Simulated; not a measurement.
# Br on Ni(100): change of the work function

Aim: the work function of Ni(100) at several coverages of Br (hollow site), and the dipole that each adsorbate carries.

Calculated with an electronic-structure code; plane-wave DFT, RPBE, built-in PAW, in the first sound run; inputs show where later runs differ.

### Step 1. Starting point

The cell holds 4 atoms: 4 Ni. Cell: a = 2.489 Å, b = 2.489 Å, c = 23.280 Å, α = 90.0°, β = 90.0°, γ = 90.0°. Vacuum lies along c.

Coordinates:

```cif
data_structure
_symmetry_space_group_name_H-M 'P 1'
_symmetry_Int_Tables_number 1
_cell_length_a 2.4890
_cell_length_b 2.4890
_cell_length_c 23.2800
_cell_angle_alpha 90.000
_cell_angle_beta 90.000
_cell_angle_gamma 90.000
_cell_volume 144.22
loop_
_atom_site_label
_atom_site_type_symbol
_atom_site_fract_x
_atom_site_fract_y
_atom_site_fract_z
_atom_site_occupancy
Ni1 Ni 0.50000 0.50000 0.38660 1
Ni2 Ni 0.00000 0.00000 0.46220 1
Ni3 Ni 0.50000 0.50000 0.53780 1
Ni4 Ni 0.00000 0.00000 0.61340 1
```

### Step 2. The clean slab

The bare slab comes first, as the zero from which every change is counted. The two lowest layers are held at bulk places and the upper ones relax. The dipole correction removes the false field that a one-sided slab makes across the periodic vacuum, so each face gets a flat vacuum level of its own.

File input.yaml:

```yaml
crystal:
  lattice:
    - [2.4890158698, 0.0, 0.0]
    - [0.0, 2.4890158698, 0.0]
    - [0.0, 0.0, 23.28]
  atoms:
    - { symbol: Ni, position: [0.5, 0.5, 0.3865979381], spin: 0.7 }
    - { symbol: Ni, position: [0.0, 0.0, 0.4621993127], spin: 0.7 }
    - { symbol: Ni, position: [0.5, 0.5, 0.5378006873], spin: 0.7 }
    - { symbol: Ni, position: [0.0, 0.0, 0.6134020619], spin: 0.7 }
magnetization:
  spin_polarized: true
kpoints:
  mp_grid: { grid: [12, 12, 1] }
hamiltonian:
  xc: rpbe
scf:
  occupations: { method: fermi_dirac, width: 0.1 }
  convergence: { dr2_threshold: 1.0e-08 }
efield:
  axis: 3
  dipole_correction: true
  ramp_position: 0.97
  ramp_width: 0.06
relax:
  f_tol: 0.02
  max_steps: 60
  constraints: [{ sites: [0, 1] }]
output:
  write_potential: true
  write_density: true
  volumetric_format: npy
```

Launch:

```sh
$ dft run input.yaml --threads 4 --pin off --max-ram 12288MiB --backend cpu --events-out ev --progress --plain --runs-dir out
```

Numbers of over 12 decimals in the logs are rounded to 6 here.

Output:

```text
Engine: dft, aarch64-unknown-linux-gnu
Pseudopotentials: kind: paw
Pseudopotential: Ni, paw, valence charge 18, recommended cutoff 420 eV (normal), Ni.paw
Functional definition: RPBE
  parameter kappa = 0.804
  parameter beta = 0.066725
  exchange = rpbe_x(kappa = kappa, mu = beta*pi^2/3)
  correlation = pbe_c(beta = beta)
Crystal: 4 atoms, lattice volume = 144.224 Å³
Basis set: ecut = 420 eV, 2797 PW (Γ), exchange–correlation on 36×36×320 points (8 copies of the dense FFT grid, shifted against one another)
Bands: 45, of which v1, the nominal top of the filled ones, is band 36 counted from 1 (35 counted from 0)
Symmetry: 8 space group operations
k-points: 28 of 144
Non-local potential: Ni, projectors of the file, l = 0: 3, l = 1: 2, l = 2: 3, l = 3: 1
PAW form: soft (Blöchl's): semilocal exchange-correlation on the pseudo side does not see the compensation charge
PAW frozen core: Ni, regenerated for the run's functional, and the local potential with it (the file was generated under x = pbe(κ = 0.804, μ = 0.219515), c = pbe(β = 0.066725))
PAW one-centre angular grid: Ni, 590 points (default); XC on 64 Gauss nodes
Initial density: superposition of atomic densities (neutral atoms: chi_scale 0, normalization atom)
Starting moments: Σ|m| = 2.8 μB on 4 of 4 sites
Initial wavefunctions: pseudopotential atomic-orbital guess
Functional: x = rpbe, c = pbe(β = 0.066725)
SCF iter   1: F=—  HF=-23373.422765 eV  |F-HF|=—  |Δ(HF+E_count)|=         —  Δρ=2.04e-2 (↑1.67e-2 ↓2.04e-2)  dr2=3.73e0  dr2_m=2.50e-1  M=2.988 μB ∫|m|=3.127 μB  β_m=1.00  ethr=3.10e-3  p=-0.000 e·Å  D=-6.64e-14 V/Å  ΔV_dip=0.00 eV  dr2_dipole=1.54e-7  V_vac-E_F(+/−)=7.04/7.04 eV  ⟨swp⟩=12.1  Hψ=13145  notcnv=0  defer=29
Mixer restart at iter 1: flushing history
efield: sawtooth ramp at fractional position 0.9700 (set: `efield.ramp_position`, or a place that a band, a saddle search or an elastic batch's reference lends), width 0.0600; the density the first Hamiltonian is built on has a dipole p = -0.000 e·Å; the dipole correction subtracts the counter field D = -6.64e-14 V/Å, which shifts the + side's vacuum level by +0.00 eV against the − side's; the planar-averaged density in the ramp window peaks in size at 2.1e-5 e/Å³
preconditioner: auto → LDOS  [metal: Δε(μ)=0.012 eV  Ē_g=6.948 eV  σ=0.100 eV  W_gap=0.03  n_scr=18 (ndim 8)  ℏωp=19.6 eV  f_vac=0.627  D(μ)=8.52/eV (n_scr^D=84)]
spin=Collinear: LDOS preconditioning applied to the charge; magnetization (m = ρ↑ − ρ↓) channel mixes plain (no charge-response kernel on spin).
SCF iter   2: F=—  HF=-23374.267233 eV  |F-HF|=—  |Δ(HF+E_count)|=   8.44e-1  Δρ=1.22e-2 (↑1.22e-2 ↓9.30e-3)  dr2=7.69e-1  dr2_m=6.00e-3  M=2.949 μB ∫|m|=3.224 μB  β_m=0.34  ethr=3.10e-3  p=-0.000 e·Å  D=-4.47e-4 V/Å  ΔV_dip=0.01 eV  dr2_dipole=2.17e-4  V_vac-E_F(+/−)=6.13/6.12 eV  ⟨swp⟩=3.0  Hψ=4364  notcnv=0  defer=74
density mixer auto → msr1: a metal under ldos (density of states about μ 3.96 of a free-electron gas's, 18 screened modes)
SCF iter   3: F=—  HF=-23375.961735 eV  |F-HF|=—  |Δ(HF+E_count)|=    1.69e0  Δρ=4.54e-3 (↑4.19e-3 ↓4.54e-3)  dr2=1.13e-1  dr2_m=2.65e-3  M=2.950 μB ∫|m|=3.292 μB  β_m=0.45  ethr=1.07e-3  p=0.000 e·Å  D=8.28e-6 V/Å  ΔV_dip=-0.00 eV  dr2_dipole=2.94e-4  V_vac-E_F(+/−)=5.55/5.55 eV  ⟨swp⟩=3.1  Hψ=4177  notcnv=0  defer=74
SCF iter   4: F=—  HF=-23377.115445 eV  |F-HF|=—  |Δ(HF+E_count)|=         —  Δρ=5.40e-3 (↑4.34e-3 ↓5.40e-3)  dr2=9.00e-2  dr2_m=2.26e-3  M=2.929 μB ∫|m|=3.327 μB  β_m=0.45  ethr=1.57e-4  p=0.000 e·Å  D=2.72e-4 V/Å  ΔV_dip=-0.01 eV  dr2_dipole=2.59e-4  V_vac-E_F(+/−)=5.10/5.11 eV  ⟨swp⟩=3.0  Hψ=4799  notcnv=0  defer=80
SCF iter   5: F=—  HF=-23377.421213 eV  |F-HF|=—  |Δ(HF+E_count)|=   3.06e-1  Δρ=4.19e-3 (↑1.26e-3 ↓4.19e-3)  dr2=2.81e-2  dr2_m=4.72e-3  M=2.857 μB ∫|m|=3.268 μB  β_m=0.72  ethr=1.25e-4  p=0.000 e·Å  D=4.16e-4 V/Å  ΔV_dip=-0.01 eV  dr2_dipole=1.31e-5  V_vac-E_F(+/−)=4.93/4.94 eV  ⟨swp⟩=2.2  Hψ=4044  notcnv=0  defer=85
SCF iter   6: F=—  HF=-23377.503695 eV  |F-HF|=—  |Δ(HF+E_count)|=   8.25e-2  Δρ=3.48e-3 (↑1.11e-3 ↓3.48e-3)  dr2=1.84e-2  dr2_m=2.33e-3  M=2.783 μB ∫|m|=3.198 μB  β_m=0.86  ethr=3.90e-5  p=0.000 e·Å  D=2.37e-5 V/Å  ΔV_dip=-0.00 eV  dr2_dipole=6.68e-7  V_vac-E_F(+/−)=4.80/4.80 eV  ⟨swp⟩=2.2  Hψ=4157  notcnv=0  defer=90
SCF iter   7: F=—  HF=-23377.503476 eV  |F-HF|=—  |Δ(HF+E_count)|=   2.20e-4  Δρ=1.47e-3 (↑1.47e-3 ↓1.46e-3)  dr2=7.62e-3  dr2_m=4.36e-5  M=2.780 μB ∫|m|=3.195 μB  β_m=0.66  ethr=2.56e-5  p=0.000 e·Å  D=3.31e-4 V/Å  ΔV_dip=-0.01 eV  dr2_dipole=4.40e-5  V_vac-E_F(+/−)=4.72/4.73 eV  ⟨swp⟩=2.6  Hψ=4724  notcnv=0  defer=95
SCF iter   8: F=—  HF=-23377.501740 eV  |F-HF|=—  |Δ(HF+E_count)|=   1.74e-3  Δρ=4.46e-4 (↑2.47e-4 ↓4.46e-4)  dr2=2.58e-4  dr2_m=1.10e-4  M=2.778 μB ∫|m|=3.191 μB  β_m=0.78  ethr=1.06e-5  p=-0.000 e·Å  D=-2.21e-5 V/Å  ΔV_dip=0.00 eV  dr2_dipole=3.75e-7  V_vac-E_F(+/−)=4.74/4.74 eV  ⟨swp⟩=2.0  Hψ=3900  notcnv=0  defer=91
SCF iter   9: F=—  HF=-23377.501715 eV  |F-HF|=—  |Δ(HF+E_count)|=   2.54e-5  Δρ=1.71e-4 (↑9.75e-5 ↓1.71e-4)  dr2=5.01e-5  dr2_m=1.22e-5  M=2.776 μB ∫|m|=3.191 μB  β_m=0.85  ethr=3.58e-7  p=0.000 e·Å  D=7.31e-5 V/Å  ΔV_dip=-0.00 eV  dr2_dipole=6.41e-8  V_vac-E_F(+/−)=4.72/4.72 eV  ⟨swp⟩=3.2  Hψ=5639  notcnv=0  defer=91
SCF iter  10: F=—  HF=-23377.501752 eV  |F-HF|=—  |Δ(HF+E_count)|=   3.77e-5  Δρ=2.20e-4 (↑1.53e-4 ↓2.20e-4)  dr2=1.16e-4  dr2_m=2.44e-6  M=2.775 μB ∫|m|=3.190 μB  β_m=0.63  ethr=6.96e-8  p=-0.000 e·Å  D=-1.01e-4 V/Å  ΔV_dip=0.00 eV  dr2_dipole=9.44e-7  V_vac-E_F(+/−)=4.71/4.71 eV  ⟨swp⟩=2.1  Hψ=4589  notcnv=0  defer=90
SCF iter  11: F=—  HF=-23377.501720 eV  |F-HF|=—  |Δ(HF+E_count)|=   3.26e-5  Δρ=3.76e-5 (↑3.37e-5 ↓3.76e-5)  dr2=3.75e-6  dr2_m=4.64e-7  M=2.775 μB ∫|m|=3.190 μB  β_m=0.62  ethr=6.96e-8  p=0.000 e·Å  D=1.92e-5 V/Å  ΔV_dip=-0.00 eV  dr2_dipole=3.43e-7  V_vac-E_F(+/−)=4.71/4.71 eV  ⟨swp⟩=2.3  Hψ=4391  notcnv=0  defer=91
SCF iter  12: F=—  HF=-23377.501721 eV  |F-HF|=—  |Δ(HF+E_count)|=   1.42e-6  Δρ=1.55e-5 (↑4.69e-6 ↓1.55e-5)  dr2=2.91e-7  dr2_m=8.15e-8  M=2.775 μB ∫|m|=3.190 μB  β_m=0.77  ethr=5.21e-9  p=0.000 e·Å  D=1.04e-6 V/Å  ΔV_dip=-0.00 eV  dr2_dipole=5.55e-10  V_vac-E_F(+/−)=4.71/4.71 eV  ⟨swp⟩=3.0  Hψ=5140  notcnv=0  defer=91
[...]
preconditioner: auto → LDOS  [metal: Δε(μ)=0.007 eV  Ē_g=6.754 eV  σ=0.100 eV  W_gap=0.02  n_scr=18 (ndim 8)  ℏωp=19.6 eV  f_vac=0.637  D(μ)=7.41/eV (n_scr^D=74)]
spin=Collinear: LDOS preconditioning applied to the charge; magnetization (m = ρ↑ − ρ↓) channel mixes plain (no charge-response kernel on spin).
SCF iter   2: F=—  HF=-23377.511396 eV  |F-HF|=—  |Δ(HF+E_count)|=   2.92e-4  Δρ=7.55e-4 (↑7.55e-4 ↓6.74e-4)  dr2=2.27e-3  dr2_m=4.20e-5  M=2.785 μB ∫|m|=3.205 μB  β_m=0.31  ethr=1.95e-5  p=-0.000 e·Å  D=-4.67e-4 V/Å  ΔV_dip=0.01 eV  dr2_dipole=4.36e-4  V_vac-E_F(+/−)=4.73/4.72 eV  ⟨swp⟩=2.0  Hψ=3680  notcnv=0  defer=90
density mixer auto → msr1: a metal under ldos (density of states about μ 3.57 of a free-electron gas's, 18 screened modes)
SCF iter   3: F=—  HF=-23377.511475 eV  |F-HF|=—  |Δ(HF+E_count)|=   7.86e-5  Δρ=5.34e-4 (↑5.34e-4 ↓4.35e-4)  dr2=2.14e-4  dr2_m=1.29e-4  M=2.784 μB ∫|m|=3.204 μB  β_m=0.37  ethr=3.15e-6  p=-0.000 e·Å  D=-5.40e-4 V/Å  ΔV_dip=0.01 eV  dr2_dipole=1.38e-5  V_vac-E_F(+/−)=4.73/4.72 eV  ⟨swp⟩=2.3  Hψ=3508  notcnv=0  defer=88
SCF iter   4: F=—  HF=-23377.511590 eV  |F-HF|=—  |Δ(HF+E_count)|=   1.15e-4  Δρ=3.07e-4 (↑2.80e-4 ↓3.07e-4)  dr2=6.67e-5  dr2_m=5.65e-5  M=2.786 μB ∫|m|=3.205 μB  β_m=0.46  ethr=2.97e-7  p=-0.000 e·Å  D=-3.86e-4 V/Å  ΔV_dip=0.01 eV  dr2_dipole=4.02e-7  V_vac-E_F(+/−)=4.72/4.71 eV  ⟨swp⟩=2.1  Hψ=4109  notcnv=0  defer=89
SCF iter   5: F=—  HF=-23377.511652 eV  |F-HF|=—  |Δ(HF+E_count)|=   6.15e-5  Δρ=1.15e-4 (↑1.15e-4 ↓1.08e-4)  dr2=2.68e-5  dr2_m=5.39e-6  M=2.785 μB ∫|m|=3.205 μB  β_m=0.49  ethr=9.27e-8  p=-0.000 e·Å  D=-2.30e-4 V/Å  ΔV_dip=0.01 eV  dr2_dipole=3.29e-6  V_vac-E_F(+/−)=4.72/4.71 eV  ⟨swp⟩=2.0  Hψ=4511  notcnv=0  defer=89
SCF iter   6: F=—  HF=-23377.511660 eV  |F-HF|=—  |Δ(HF+E_count)|=   8.52e-6  Δρ=6.42e-5 (↑4.27e-5 ↓6.42e-5)  dr2=1.90e-6  dr2_m=2.35e-6  M=2.786 μB ∫|m|=3.206 μB  β_m=0.59  ethr=3.72e-8  p=-0.000 e·Å  D=-7.42e-5 V/Å  ΔV_dip=0.00 eV  dr2_dipole=3.37e-8  V_vac-E_F(+/−)=4.71/4.71 eV  ⟨swp⟩=2.1  Hψ=3759  notcnv=0  defer=89
SCF iter   7: F=—  HF=-23377.511664 eV  |F-HF|=—  |Δ(HF+E_count)|=   3.95e-6  Δρ=3.23e-5 (↑2.29e-5 ↓3.23e-5)  dr2=1.53e-6  dr2_m=4.51e-7  M=2.786 μB ∫|m|=3.206 μB  β_m=0.63  ethr=2.63e-9  p=-0.000 e·Å  D=-2.87e-5 V/Å  ΔV_dip=0.00 eV  dr2_dipole=8.49e-8  V_vac-E_F(+/−)=4.71/4.71 eV  ⟨swp⟩=2.7  Hψ=4963  notcnv=0  defer=89
SCF iter   8: F=—  HF=-23377.511664 eV  |F-HF|=—  |Δ(HF+E_count)|=   4.73e-7  Δρ=2.00e-5 (↑1.30e-5 ↓2.00e-5)  dr2=6.86e-7  dr2_m=1.20e-7  M=2.786 μB ∫|m|=3.207 μB  β_m=0.59  ethr=2.12e-9  p=0.000 e·Å  D=2.22e-5 V/Å  ΔV_dip=-0.00 eV  dr2_dipole=7.02e-9  V_vac-E_F(+/−)=4.71/4.71 eV  ⟨swp⟩=2.4  Hψ=4591  notcnv=0  defer=89
SCF iter   9: F=—  HF=-23377.511664 eV  |F-HF|=—  |Δ(HF+E_count)|=   1.44e-7  Δρ=6.49e-6 (↑1.90e-6 ↓6.49e-6)  dr2=6.36e-8  dr2_m=2.00e-8  M=2.786 μB ∫|m|=3.207 μB  β_m=0.56  ethr=9.53e-10  p=0.000 e·Å  D=3.33e-5 V/Å  ΔV_dip=-0.00 eV  dr2_dipole=7.53e-9  V_vac-E_F(+/−)=4.71/4.71 eV  ⟨swp⟩=2.1  Hψ=3669  notcnv=0  defer=89
SCF iter  10: F=—  HF=-23377.511664 eV  |F-HF|=—  |Δ(HF+E_count)|=   7.96e-8  Δρ=2.38e-6 (↑1.84e-6 ↓2.38e-6)  dr2=7.49e-9  dr2_m=3.91e-9  M=2.786 μB ∫|m|=3.207 μB  β_m=0.58  ethr=8.83e-11  p=0.000 e·Å  D=3.49e-5 V/Å  ΔV_dip=-0.00 eV  dr2_dipole=1.54e-10  V_vac-E_F(+/−)=4.71/4.71 eV  ⟨swp⟩=2.0  Hψ=3666  notcnv=0  defer=89
SCF iter  11: F=-23377.511664 eV  HF=-23377.511664 eV  |F-HF|=4.71e-9  |Δ(HF+E_count)|=   1.04e-8  Δρ=1.71e-6 (↑8.49e-7 ↓1.71e-6)  dr2=6.31e-9  dr2_m=6.28e-10  M=2.786 μB ∫|m|=3.207 μB  ethr=1.04e-11  p=0.000 e·Å  D=3.61e-5 V/Å  ΔV_dip=-0.00 eV  dr2_dipole=6.20e-10  V_vac-E_F(+/−)=4.71/4.71 eV  ⟨swp⟩=6.9  Hψ=16815  notcnv=0
SCF 3 converged in 11 iterations: F = -23377.511664 eV  dr2 = 6.31e-9
relax step   3: F+E_penalty+E_count = -23377.51166440 eV  Δ(F+E_penalty+E_count) = -4.219e-3 eV  max|allowed force component| = 6.383e-3 eV/Å  Δτ_max = 0.0371 Å  (11 SCF iters, accepted)
NSCF: frozen V_eff on 28 k-points
the band table was solved once a step of the walk had ended and its energy, with any forces and stress, was formed, with the checks that follow a solve (14477 applications of the Hamiltonian). They found nothing against the state; the energy, forces and stress were not computed again (output.eigenvalues in the input reference)
WARN: The output density's exchange-correlation potential varies sharply where the density is thin. Do not read a vacuum level from v_tot or v_xc, or from such a field of the output density. On a cell that repeats whose density bears no net charge and no dipole along the vacuum's axis use v_es (v_loc + v_h of the components); under efield.dipole_correction with no amplitude use v_es + v_field, which holds any externa [...]
SCF converged after 11 iterations
Magnetization: 2.7861 μB (37.3931 up, 34.6069 down)
Absolute magnetization: 3.2097 μB (∫|ρ↑−ρ↓|, with the PAW one-centre terms)
Spin contamination: 0.0458 ħ² per cell (⟨S²⟩ above its minimum at these occupations)
Per-site moments (μB) at R_I (Å): [(0.776227, 1.026719), (0.708752, 1.026719), (0.710326, 1.018914), (0.774186, 1.018914)]
Free energy (F): -23377.511664 eV
Harris-Foulkes:  -23377.511664 eV  (|F-HF|=4.71e-9)
Internal energy: -23377.271404 eV  (E = F + TS)
E sigma→0 (E₀):  -23377.391534 eV
Entropy (-TS):   -0.240261 eV (-60.065 meV/atom)
Fermi energy:    2.305891 eV
Dipole field:    D = 0.000076 V/Å  (p = 0.000060 e·Å, saw-weighted, corrected)
Work function:   Φ+ = 4.7123 eV   Φ− = 4.7141 eV
Levels:          The Fermi level and band energies are counted from a zero that moves with the ramp; work functions are not
--- Per-component energies (eV) ---
  E_band       = -2266.848672
  E_kinetic    = 1124.023402
  E_local      = -158613.116405  (includes V_loc(G=0)·N_el)
  E_nonlocal   = 2551.096165
  E_hartree    = 77607.842121
  E_xc         = -335.075522
  E_vxc        = -431.032485  (∫ρ·V_xc dr)
  E_paw        = -6547.490958  (= ΣΔE_a)
  E_vpaw       = -2113.518254  (= ΣTr[D̂ρ^β])
  E_aug_tail   = 0.002143  (compensation charges beyond the density's cutoff)
  E_efield     = 0.000000  (sawtooth field / dipole correction)
  E_vefield    = -0.000122  (∫n·V_field dr)
  E_ewald      = 60835.625031
  E_core_change = -0.177381  (= ΣΔE_core)
  E_smearing   = -0.240261  (= −TS)
  E_closure    = 0.000000  (closes the sum)
  Σ components = -23377.511664   (vs F -23377.511664, Δ=0.00e0)
--- Forces (eV/Å), atoms counted from 1 ---
  atom   1  Ni    -0.00000000     0.00000000     0.13344849
  atom   2  Ni     0.00000000     0.00000000    -0.14305050
  atom   3  Ni     0.00000000     0.00000000     0.00638327
  atom   4  Ni     0.00000000     0.00000000     0.00321190
  max |Σ_I F_I| component: 6.84e-6 eV/Å
--- Band table (eV; the first three rows and the last of 56) ---
  k-point 0 ↑: bands = [... 32 lower, 1.3326, 1.3597, 1.3597, 1.6042, 1.7034, 1.7116, 1.7116, 2.3910, ... 5 higher]
  k-point 1 ↑: bands = [... 32 lower, 1.1240, 1.1705, 1.4589, 1.4873, 1.5393, 1.6676, 1.7343, 2.7565, ... 5 higher]
  k-point 2 ↑: bands = [... 32 lower, 0.9849, 1.0321, 1.4153, 1.4557, 1.5821, 1.6531, 1.7297, 3.4811, ... 5 higher]
  k-point 27 ↓: bands = [... 32 lower, 2.7227, 2.7466, 2.9694, 2.9828, 5.8342, 5.8342, 8.2082, 8.2082, ... 5 higher]
--- Relaxed structure (3 steps of the walk, 3 accepted, 0 SCFs on fresh bases) ---
  F+E_penalty+E_count = -23377.51166440 eV   max|allowed force component| = 6.383e-3 eV/Å
  atoms:
    - { symbol: Ni, position: [0.5, 0.5, 0.386598] }
    - { symbol: Ni, position: [0.0, 0.0, 0.4621993127] }
    - { symbol: Ni, position: [0.5, 0.5, 0.540306] }
    - { symbol: Ni, position: [0, 0.0, 0.614753] }
```

Elapsed: 45 s, on 4 threads of Arm Neoverse V1, shared host; peak memory 0.6 GiB; 2.9 min of CPU time.

Step by step:

```
step  energy less that of the first step (eV)  largest force component (eV/Å)
   1                                   0.0000                          0.3952
   2                                  -0.0057                          0.2589
   3                                  -0.0099                          0.0064
```

The run keeps the 8 symmetry operations that it works with, so distortions that break them were not tested.

The atoms that moved most (Å):

```csv
atom,dx,dy,dz,length
Ni3,0.000,0.000,0.058,0.058
Ni4,0.000,0.000,0.031,0.031
```

Final coordinates:

```xyz
4
Lattice="2.4890 0.0000 0.0000 0.0000 2.4890 0.0000 0.0000 0.0000 23.2800" Properties=species:S:1:pos:R:3
Ni    1.2445    1.2445    9.0000
Ni    0.0000    0.0000   10.7600
Ni    1.2445    1.2445   12.5783
Ni    0.0000    0.0000   14.3115
```

This step gave:

- energy at zero smearing: -23377.3915 eV
- total moment: 2.786 μB
- site moments: 0.7762, 0.7088, 0.7103, 0.7742 μB
- work function, upper face: 4.712 eV
- dipole along the normal: 6.02e-5 e·Å

Running mean over 1.76 Å of the planar mean; the ramp of the sawtooth is left out. Electron's electrostatic potential energy less the Fermi level against z:

| z (Å) | electron's electrostatic potential energy less the Fermi level (eV) |
| --- | --- |
| 3 | 4.71 |
| 4 | 4.71 |
| 5 | 4.71 |
| 6 | 4.67 |
| 7 | 4.21 |
| 8 | -1.84 |
| 9 | -9.95 |
| 10 | -10.3 |
| 11 | -10.2 |
| 12 | -9.92 |
| 13 | -10.6 |
| 14 | -10.4 |
| 15 | -5.60 |
| 16 | 3.59 |
| 17 | 4.62 |
| 18 | 4.71 |
| 19 | 4.71 |
| 20 | 4.71 |

Site moment by atom:

```
atom  site moment (μB)
 Ni1             0.776
 Ni2             0.709
 Ni3             0.710
 Ni4             0.774
```

The relaxation took 3 steps and lowered the energy by 0.0099 eV; the largest force on the free atoms ends at 0.0064 eV/Å.

The work function of the upper face is 4.71 eV.

[end of part 1 of 5]

[Logs are printed without paths, hosts, clocks, repeated set-up lines and the standing remarks that a program may print on its own settings, such as how far it seeks lower states.]

[Hosts, paths, dates, database ids (printed as entryN), source tags and the programs' standing remarks are cut or masked in the printed files.]

[Maps of the electrostatic potential energy from the program leave out the sawtooth potential of an applied field or a dipole correction, so their vacuum need not be flat; planar profiles and work functions include it.]
